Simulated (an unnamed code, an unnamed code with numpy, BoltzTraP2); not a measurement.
# What limits the mobility in Ba2TeS (invented, CuAu-ordered zincblende type)

Aim: how strongly do carriers in Ba2TeS (invented, CuAu-ordered zincblende type) couple to the lattice, and what mobility can be expected? The cell was relaxed beforehand at this level; its volume lies 9.2 % under that of the starting entry.

Method: DFT PBE, scalar-relativistic, plane waves, PAW, in the unnamed code.

## Step 1: The starting structure

The structure is tetragonal, space group P-4m2 (No. 115). Conventional cell: a = 5.237 Å, b = 5.237 Å, c = 7.429 Å, α = 90.00°, β = 90.00°, γ = 90.00°. Nearest to S lie 4 Ba at 3.08 Å. Te has 4 Ba at 3.35 Å nearest. Ba has 2 S at 3.08 Å and 2 Te at 3.35 Å nearest. Farther neighbours and most contacts between anions are not listed.

## Step 2: Tight relaxation

The runs that follow take small differences, which need a base closer to rest than an ordinary relaxation gives.

Contents of input.yaml:

```yaml
crystal:
  lattice:
    - [5.236633722, 0.0, 0.0]
    - [0.0, 5.236633722, 0.0]
    - [0.0, 0.0, 7.4286447537]
  atoms:
    - { symbol: S, position: [0.0, 0.0, 0.0] }
    - { symbol: Te, position: [0.5, 0.5, 0.5] }
    - { symbol: Ba, position: [0.0, 0.5, 0.2176359505] }
    - { symbol: Ba, position: [0.5, 0.0, 0.7823640495] }
kpoints:
  mp_grid: { grid: [6, 6, 4] }
hamiltonian:
  xc: pbe
scf:
  occupations: { method: fixed }
output:
  forces: true
  stress: true
  eigenvalues: true
relax:
  adjacent_minimum: "off"
  f_tol: 0.001
  max_steps: 60
  cell: { stress_tol: 0.01 }
```

The run is started by

```bash
$ dft run input.yaml --threads 2 --pin off --max-ram 5120MiB --backend cpu --events-out ev --progress --plain --runs-dir out
```

Numbers of over 12 decimals in the logs are rounded to 6 here.

What it wrote:

```text
Engine: dft, aarch64-unknown-linux-gnu
Pseudopotentials: kind: paw
Pseudopotential: S, paw, valence charge 6, recommended cutoff 420 eV (normal), S.paw
Pseudopotential: Te, paw, valence charge 16, recommended cutoff 420 eV (normal), Te.paw
Pseudopotential: Ba, paw, valence charge 10, recommended cutoff 420 eV (normal), Ba.paw
Functional definition: PBE
  parameter kappa = 0.804
[...]
F+E_penalty+E_count = -19787.93795559 eV   max|allowed force component| = 4.259e-4 eV/Å   (the final SCF, on the basis selected at the relaxed cell)
  cell:  # Å, volume = 203.6372 Å³
    - [5.251326, 0, 2.087657998257277e-18]
    - [0, 5.251326, 0]
    - [2.9615341571666555e-18, 0, 7.384469]
  atoms:
    - { symbol: S, position: [0, 0, 0] }
    - { symbol: Te, position: [0.5, 0.5, 0.500000] }
    - { symbol: Ba, position: [0, 0.5, 0.217170] }
    - { symbol: Ba, position: [0.5, 0.0, 0.782830] }
[key lines of the parts left out:]
SCF converged after 7 iterations
Free energy (F): -19787.937956 eV
Fermi energy:    3.332266 eV
P = ⅓ Tr σ = -0.0012 GPa (-0.012 kbar)
```

Elapsed: 53 s, on 2 threads of Arm Neoverse V2, shared host; peak memory 0.49 GiB; 1.8 min of CPU time.

The steps of the relaxation:

| step | energy less that of the first step (eV) | largest force component (eV/Å) | pressure (GPa) | volume (Å³) |
| --- | --- | --- | --- | --- |
| 1 | 0.0000 | 0.0015 | -0.01 | 203.71 |
| 2 | 0.0000 | 0.0004 | 0.00 | 203.66 |
| 3 | 0.0000 | 0.0018 | 0.01 | 203.53 |
| 4 | 0.0000 | 0.0012 | 0.01 | 203.59 |
| 5 | -0.0001 | 0.0001 | 0.00 | 203.64 |
| 6 | -0.0001 | 0.0004 | 0.00 | 203.64 |
| 7* | -0.0001 | 0.0004 | 0.00 | 203.64 |

Relaxation steps marked * repeat the geometry before them on a plane-wave basis chosen anew for their cell, so energy and pressure can jump there.

Forces are held to the 8 operations that the run works with; a distortion that breaks them can't arise in this run.

```csv
"conventional cell, symmetrised",before,after,change
a (Å),5.237,5.251,+0.3 %
b (Å),5.237,5.251,+0.3 %
c (Å),7.429,7.384,-0.6 %
volume (Å³/atom),50.93,50.91,-0.0 %
```

This step gave:

```
free energy                         : -19787.9380 eV
pressure                            : -0.001151 GPa
energy per atom                     : -4946.9845 eV
volume per atom                     : 50.91 Å³
VBM k                               : 0, 0, 0
CBM k                               : 0, 0, 0
gap on the ground-state mesh        : 2.247 eV
direct gap on the ground-state mesh : 2.247 eV
```

## Step 3: Effective masses

The curvature is taken from levels at small steps around each extremum, in 13 directions and at two step lengths.

Contents of input.yaml:

```yaml
crystal:
  lattice:
    - [5.2513255537, 0.0, 0.0]
    - [0.0, 5.2513255537, 0.0]
    - [0.0, 0.0, 7.3844693689]
  atoms:
    - { symbol: S, position: [0.0, 0.0, 0.0] }
    - { symbol: Te, position: [0.5, 0.5, 0.5] }
    - { symbol: Ba, position: [0.0, 0.5, 0.2171703139] }
    - { symbol: Ba, position: [0.5, 0.0, 0.7828296861] }
kpoints:
  mp_grid: { grid: [6, 6, 4] }
hamiltonian:
  xc: pbe
scf:
  occupations: { method: gaussian, width: 0.01 }
  n_extra_bands: 10
output:
  eigenvalues: true
  eigenstates:
    kpoints:
      - [0.0, 0.0, 0.0]
      - [0.006686195, 0.0, 0.0]
      - [0.0, 0.006686195, 0.0]
      - [0.0, 0.0, 0.009402198]
      - [0.004727854, 0.004727854, 0.0]
      - [0.004727854, -0.004727854, 0.0]
      - [0.004727854, 0.0, 0.006648358]
      - [0.004727854, 0.0, -0.006648358]
      [... 204 more points cut here ...]
checkpoint:
  read: start.run
  write: ck
  compress: false
  write_wavefunctions: false
  write_every: 100000
```

What it wrote:

```text
Warning: checkpoint.read: basis.xc_grid differs: saved 2, current 1 (points along each axis for each point of the dense box; where the key is left out runs that use forces, runs that use the stress, dielectric runs by a finite field, finite-displacement phonons, runs of phonons.displacement_patterns under a GGA or a meta-GGA, phonons by method: dfpt, dielectric runs by the response, runs on support functions, runs on [...]
[...]
--- Band table (eV; the first three rows and the last of 30) ---
  k-point 0: bands = [... 17 lower, 2.5009, 2.6636, 3.3323, 3.3323, 5.5792, 6.4600, 7.3436, 7.6643, ... 6 higher]
  k-point 1: bands = [... 17 lower, 2.5353, 2.5353, 3.2708, 3.2708, 5.9891, 6.5436, 7.5923, 7.6988, ... 6 higher]
  k-point 2: bands = [... 17 lower, 2.5755, 2.5755, 3.2042, 3.2042, 6.4540, 6.8674, 7.4491, 7.5092, ... 6 higher]
  k-point 29: bands = [... 17 lower, 2.8679, 2.8679, 3.0861, 3.2193, 6.1296, 6.5114, 7.0298, 7.0298, ... 6 higher]
[key lines of the parts left out:]
SCF converged after 2 iterations
Free energy (F): -19787.938099 eV
Fermi energy:    4.455746 eV
```

It took 56 s on 2 threads; peak memory 0.86 GiB.

Numbers from this step:

| Item | Value |
| --- | --- |
| free energy | -19787.9381 eV |
| gap | 2.247 eV |
| least direct gap at the extrema | 2.247 eV |

Principal masses from central differences at 0.008 and 0.03 1/Å; none where several bands meet, where no mass tensor could be fitted or where the gap at the point is too small for a parabola. Band extrema:

| band | point | k1 | k2 | k3 | valleys in the zone | degeneracy | E - E_VBM (eV) | direct gap there (eV) | m1 (m_e) | m2 (m_e) | m3 (m_e) | DOS mass of one valley (m_e) | conductivity mass (m_e) | non-parabolicity (1/eV) |
| --- | --- | --- | --- | --- | --- | --- | --- | --- | --- | --- | --- | --- | --- | --- |
| conduction | Γ | 0 | 0 | 0 | 1 | 1 | 2.247 | 2.247 | 0.359 | 0.497 | 0.497 | 0.446 | 0.441 | - |
| conduction | A | -0.5 | -0.5 | -0.5 | 1 | 1 | 2.797 | 2.91 | 1.72 | 1.72 | 10.3 | 3.13 | 2.39 | - |
| valence | Γ | 0 | 0 | 0 | 1 | 2 | 0 | 2.247 | - | - | - | - | - | - |
| valence | A | -0.5 | -0.5 | -0.5 | 1 | 1 | -0.113 | 2.91 | 1.57 | 1.57 | 12.3 | 3.12 | 2.21 | - |

The refined gap is 2.247 eV, within a few meV of the value on the ground-state mesh. Spin–orbit coupling is left out, and with these heavy atoms it can move the edges and change the masses.

## Step 4: Deformation potentials

Levels of different cells share no zero. Differences between bands need none; single edges are taken against the potential at the nuclei and a deep semicore band.

This step: DFT PBE, scalar-relativistic, plane waves, PAW (unnamed code with numpy post-processing).

Numbers from this step:

| Item | Value |
| --- | --- |
| modulus for uniform scaling (Voigt) | 22.6 GPa |
| conduction volume potential | -1.225 eV, from the deepest semicore band |
| valence volume potential | -0.289 eV, from the deepest semicore band |
| longitudinal constants | 29.2, 29.2, 22.9 GPa, along x, y and z of the run's Cartesian frame, ions relaxed |
| effective acoustic potentials | 1.59, 0.97 eV, electrons and holes, as the scattering model takes them: the volume part, with a shear part where a uniaxial potential or b and d were obtained; below cubic symmetry the r.m.s. over the strain directions that were run, each counted once |
| bulk modulus | 22.4 GPa |
| volume deformation potential of the gap | -0.936 eV, dE_gap/dlnV |
| pressure coefficient of the gap | 68.3 meV/GPa |

Central differences at +-0.005; hydro per unit volume strain; mean over a degenerate set; potential at the nuclei: smooth potential under a Gaussian of 0.2 Å, mean over atoms; neither reference gives absolute potentials. Deformation, by row:

| strain | band | point | kx (Å⁻¹) | ky (Å⁻¹) | kz (Å⁻¹) | dE/d(strain), from the electrostatic potential at the nuclei (eV) | the same from the deepest semicore band (eV) | lowest branch less the mean (eV) | highest branch less the mean (eV) |
| --- | --- | --- | --- | --- | --- | --- | --- | --- | --- |
| hydro | conduction | Γ | 0 | 0 | 0 | 0.683 | -1.225 | - | - |
| hydro | conduction | A | -0.598 | -0.598 | -0.425 | 1.496 | -0.412 | - | - |
| hydro | valence | Γ | 0 | 0 | 0 | 1.619 | -0.289 | 0 | 0 |
| xx | conduction | Γ | 0 | 0 | 0 | 0.893 | -0.79 | - | - |
| xx | conduction | A | -0.598 | -0.598 | -0.425 | 1.249 | -0.433 | - | - |
| xx | valence | Γ | 0 | 0 | 0 | 1.08 | -0.602 | -1.189 | 1.189 |
| zz | conduction | Γ | 0 | 0 | 0 | 0.26 | -2.1 | - | - |
| zz | conduction | A | -0.598 | -0.598 | -0.425 | 1.986 | -0.374 | - | - |
| zz | valence | Γ | 0 | 0 | 0 | 2.699 | 0.339 | 0 | 0 |

One per cent more volume, by uniform scaling, moves the gap of 2.25 eV by -9 meV.

## Step 5: Linear response at Γ

Polar scattering is set by the two dielectric constants and the longitudinal optical modes, which linear response at the zone centre gives.

This step: DFT PBE, scalar-relativistic, plane waves, PAW (unnamed code).

input.yaml, the sections that differ from step 3:

```yaml
scf:
  occupations: { method: fixed }
output:
  eigenvalues: true
phonons:
  method: dfpt
  dielectric: true
  rigid_motions: translations
# crystal, kpoints, hamiltonian: as in step 3
# checkpoint: removed
```

What it wrote:

```text
[...]
Crystal: 4 atoms, lattice volume = 203.637 Å³
Basis set: ecut = 420 eV, 3993 PW (Γ), exchange–correlation on 72×72×100 points (8 copies of the dense FFT grid, shifted against one another)
Bands: 26, of which v1, the nominal top of the filled ones, is band 21 counted from 1 (20 counted from 0)
Symmetry: 8 space group operations
k-points: 76 of 144 (irreducible under 1 space group operation, time reversal used)
[...]
optical modes at Γ + LO–TO along q̂ = [1.0000, 0.0000, 0.0000]:
      ω (cm⁻¹)  modes    IR ((D/Å)²/amu)
[...]
optical modes at Γ + LO–TO along q̂ = [0.0000, 1.0000, 0.0000]:
      ω (cm⁻¹)  modes    IR ((D/Å)²/amu)
[...]
optical modes at Γ + LO–TO along q̂ = [0.0000, 0.0000, 1.0000]:
      ω (cm⁻¹)  modes    IR ((D/Å)²/amu)
[...]
107.04      2             1.8191
        121.35      1             0.6669
        168.29      2            10.1256
        210.84      1             5.0739
[key lines of the parts left out:]
SCF converged after 9 iterations
Free energy (F): -19787.937956 eV
Fermi energy:    3.332269 eV
```

Run time: 3.5 min. Hardware: 2 threads; peak memory 2.1 GiB; 6.9 min of CPU time.

Numbers from this step:

```yaml
free_energy: -19787.9380 eV
point_group: -42m
```

ε∞:

```
3.90 0.00 0.00
0.00 3.90 0.00
0.00 0.00 3.97
```

ε₀ (ions relaxed, fixed cell):

```
6.80 0.00 0.00
0.00 6.80 0.00
0.00 0.00 6.85
```

Born charge (rows field, columns displacement) (e), principal values of the symmetric part by kind of site:

```
atom  atoms with these values    low  middle   high   mean
  S1                        1  -2.30   -2.30  -2.14  -2.25
 Te2                        1  -2.19   -1.95  -1.95  -2.03
 Ba3                        2   1.98    2.16   2.27   2.14
```

In full for Te2:

```
-1.95  0.00  0.00
 0.00 -1.95  0.00
 0.00  0.00 -2.19
```

No LO-TO term; unit eigenvectors of the mass-weighted matrix. The modes at Γ (shares of kinetic energy by element, %):

| mode | frequency (cm⁻¹) | symmetry | S % | Te % | Ba % |
| --- | --- | --- | --- | --- | --- |
| 1 | 0.0 | - | 7 | 29 | 63 |
| 2 | 0.0 | - | 7 | 29 | 63 |
| 3 | 0.0 | - | 7 | 29 | 63 |
| 4 | 43.0 | E | 9 | 26 | 65 |
| 5 | 43.0 | E | 9 | 26 | 65 |
| 6 | 102.8 | A1 | 0 | 0 | 100 |
| 7 | 107.0 | - | 0 | 44 | 55 |
| 8 | 107.0 | - | 0 | 44 | 55 |
| 9 | 108.4 | - | 0 | 70 | 30 |
| 10 | 168.3 | E | 83 | 0 | 17 |
| 11 | 168.3 | E | 83 | 0 | 17 |
| 12 | 179.7 | B2 | 92 | 1 | 7 |

Displacements in mode 4 (43.0 cm⁻¹), the largest set to 1:
```
S1   0.89  0.00  0.00
Te2 -0.74  0.00  0.00
Ba3 -0.52  0.00  0.00
Ba4  1.00  0.00  0.00
```

Displacements in mode 9 (108.4 cm⁻¹), the largest set to 1:
```
S1   0.00  0.00 -0.16
Te2  0.00  0.00  1.00
Ba3  0.00  0.00 -0.45
Ba4  0.00  0.00 -0.45
```

The ions raise the dielectric constant from 3.92 to 6.82, as means over the axes. At Γ itself the modes leave out the LO-TO term; with it the longitudinal polar modes lie above their transverse partners.

## Step 6: Polaron and mobility models

The masses and dielectric data now enter closed formulas: Feynman's polaron for polar coupling, and, with the potentials and the stiffness, relaxation times for acoustic, polar and impurity scattering.

This step: DFT PBE, scalar-relativistic, plane waves, PAW (unnamed code with numpy post-processing).

Parabolic valleys; elastic rates added, polar scattering with in-scattering (Rode's ladder). Electrons at 300 K, model:

```
n = N_ionised (cm^-3)  mobility (cm²/Vs)  |S| (uV/K)  conductivity (S/cm)  power factor (uW/cm K²)
              1.00e15               53.5         979              0.00856                  0.00821
              1.00e16               52.9         782               0.0847                   0.0517
              1.00e17               50.1         589                0.803                    0.278
              1.00e18               43.6         403                 6.98                     1.14
              1.00e19               38.5         220                 61.7                     2.98
              1.00e20               36.9          76                  592                     3.38
```

Isotropic Froehlich model, one effective LO mode; binding, v, w, mass and radius near 0 K, while the mobility takes v and w at 300 K. Polarons, by row:

```
 carrier  Froehlich alpha  alpha hw (meV)  Feynman binding energy (meV)     v     w  model mass v²/w² (band masses)  radius (Å)  Hellwarth mobility at 300 K (cm²/Vs)
electron             1.72            41.2                          42.4  3.16  2.71                            1.35          36                                    37
    hole              4.8             115                           125  3.94  2.13                            3.42        7.04                                 0.799
```

300 K, model. The mobility, electron, mobility by carriers:

| carriers (cm^-3) | mobility, electron, mobility (cm²/Vs) |
| --- | --- |
| 1.0e15 | 53.5 |
| 1.0e16 | 52.9 |
| 1.0e17 | 50.1 |
| 1.0e18 | 43.6 |
| 1.0e19 | 38.5 |
| 1.0e20 | 36.9 |

Models at n = N_ionised = 1e16 cm^-3; no intervalley or optical deformation scattering. Table of electron mobility by temperature; values in cm²/Vs:

```csv
temperature (K),Hellwarth polaron,acoustic,polar optical,impurity,total
100,144,25900,487,4560,368
150,72.6,14100,160,7220,145
200,52,9160,91.7,10100,87.1
300,37,4990,54.2,16500,52.9
400,30.7,3240,42.4,23500,41.5
500,27.1,2320,36.5,31100,35.6
700,22.8,1400,30.1,47700,29.2
```

Models at n = N_ionised = 1e16 cm^-3; no intervalley or optical deformation scattering. Hole mobility, Hellwarth polaron against temperature:

```csv
temperature (K),"hole mobility, Hellwarth polaron (cm²/Vs)"
100,2.62
150,1.32
200,0.999
300,0.799
400,0.727
500,0.685
700,0.633
```

Formulas: α = (e²/4πε₀ħ)(1/ε∞ − 1/ε₀)√(m/2ħω) with the density-of-states mass of one valley; Feynman's variational v and w at temperature (Ōsaka), with Hellwarth's mobility on the conductivity mass; acoustic rate ∝ D² kT g(E)/C; Brooks–Herring impurities; elastic rates added at each energy, and the polar term solved with its in-scattering on Rode's ladder of energies E ± ħω; hydrogenic level 13.6 eV · m/ε₀² on the conductivity mass. The relaxation-time rows were computed again from the same inputs, since a first pass had left out the in-scattering and read low.

The models took:

| Property | Result |
| --- | --- |
| masses from | DFT PBE, scalar-relativistic, plane waves, PAW  |
| coupling from | DFT PBE, scalar-relativistic, plane waves, PAW  |
| ε∞ | 3.923  |
| ε static | 6.818  |
| LO energy | 23.92 meV, effective (Hellwarth-Biaggio B) |
| longitudinal modulus | 27.1 GPa |
| potential reference | deepest semicore band  |
| electron DOS mass | 0.446 m_e, one valley and band |
| electron conductivity mass | 0.441 m_e |
| electron valleys or bands | 1  |
| electron deformation potential | 1.59 eV (0.5 at least) |
| hole DOS mass | 3.46 m_e, one valley and band |
| hole conductivity mass | 3.69 m_e |
| hole valleys or bands | 2  |

## Step 7: Outcome

| Property | Result |
| --- | --- |
| electron polaron | α = 1.72, binding 42.4 meV, Hellwarth mobility (polar modes) 37 cm²/Vs at 300 K |
| hole polaron | α = 4.8, binding 125 meV, Hellwarth mobility (polar modes) 0.799 cm²/Vs at 300 K |
| electron mobility, model, 300 K, 1e17 cm⁻³ | 50.1 cm²/Vs |

The relaxation-time mobilities include in-scattering, computed again from the inputs after a first pass without it. Both carriers couple with intermediate strength, and form large polarons of raised mass. No relaxation-time mobility is given for the hole: its polar coupling is too strong for a scattering picture. The continuum model cannot tell whether a carrier traps itself on a few atoms, as holes do in many halides and oxides. Two models stand side by side: the polaron model dresses the carrier and counts polar modes alone, while the relaxation-time model keeps the bare mass and adds acoustic and impurity scattering, so their mobilities need not agree. Hellwarth's formula also reads low where kT is well under the phonon energy, by about 3kT/2ħω. For electrons at 300 K and 1e16 cm⁻³ the polar optical scattering limits the model's mobility. The pressure coefficient in the table follows from the strain along each axis, since pressure strains this cell unevenly. These are closed-form models on parabolic, isotropic bands, good for trends. They leave out intervalley, optical deformation and piezoelectric scattering, so where polar coupling is weak the mobilities can be several times too high, for holes up to ten times. Semilocal functionals usually give gaps that are too small, and light masses that are too light along with them. Spin–orbit coupling is left out, which can shift and split bands of the heavier elements. The structure was built on a prototype and is not known to exist; its stability against other structures was not tested. Below cubic symmetry pressure strains the axes unequally, so the pressure coefficient is built from the potentials along the axes and differs from −a/B.

[Launcher and loader lines and one remark on files are left out of these logs.]

[Logs are printed without paths, hosts, clocks, repeated set-up lines and the standing remarks that a program may print on its own settings, such as how far it seeks lower states.]

[Hosts, paths, dates, database ids (printed as entryN), source tags and the programs' standing remarks are cut or masked in the printed files.]
